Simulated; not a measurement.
Records of electronic-structure calculations.

### Rh(111) / 6.0 Å vacuum / Zn(0001): current against voltage

The cell holds 23 atoms: 12 Rh and 11 Zn. Cell: a = 2.689 Å, b = 2.689 Å, c = 68.440 Å, α = 90.0°, β = 90.0°, γ = 120.0°. It derives from Rh and Zn. Regions: left lead, 12 atoms (12 Rh); right lead, 11 atoms (11 Zn). Vacuum lies along c.

* method: plane-wave DFT, PBEsol, PAW files; density and current solved under bias between two reservoirs (Landauer), atoms on ideal sites; PAW set soft_1 (and 2 further levels or steps)
* program: unnamed code
* settings of one run: cutoff 420 eV, 8×8×1 k-mesh, Fermi-Dirac occupations, smearing width 0.1 eV, left face Rh(111), right face Zn(0001), gap 6 A, plane to plane, PAW set soft 1
* cost: 2 runs, 25 min in all on 4 threads of Arm Neoverse V1, shared host (the runs of this entry)
* notes: The program’s warnings: xc potential rough in thin density.
* conductance at 0 V: 7.2e12 S/m²
* current density at -1 V: -6.09e12 A/m²
* current density at -0.5 V: -3.29e12 A/m²
* current density at 0.5 V: 4.60e12 A/m²
* current density at 1 V: 1.01e13 A/m²
* voltage drop at 1 V: 0.995 V

The junction passes 1.0e13 A/m² at 1 V and has a conductance of 7.2e12 S/m² at 0 V. With 0.0058 G0 per surface cell the junction is in the tunnelling regime.

[Hosts, paths, dates, database ids (printed as entryN), source tags and the programs' standing remarks are cut or masked in the printed files.]
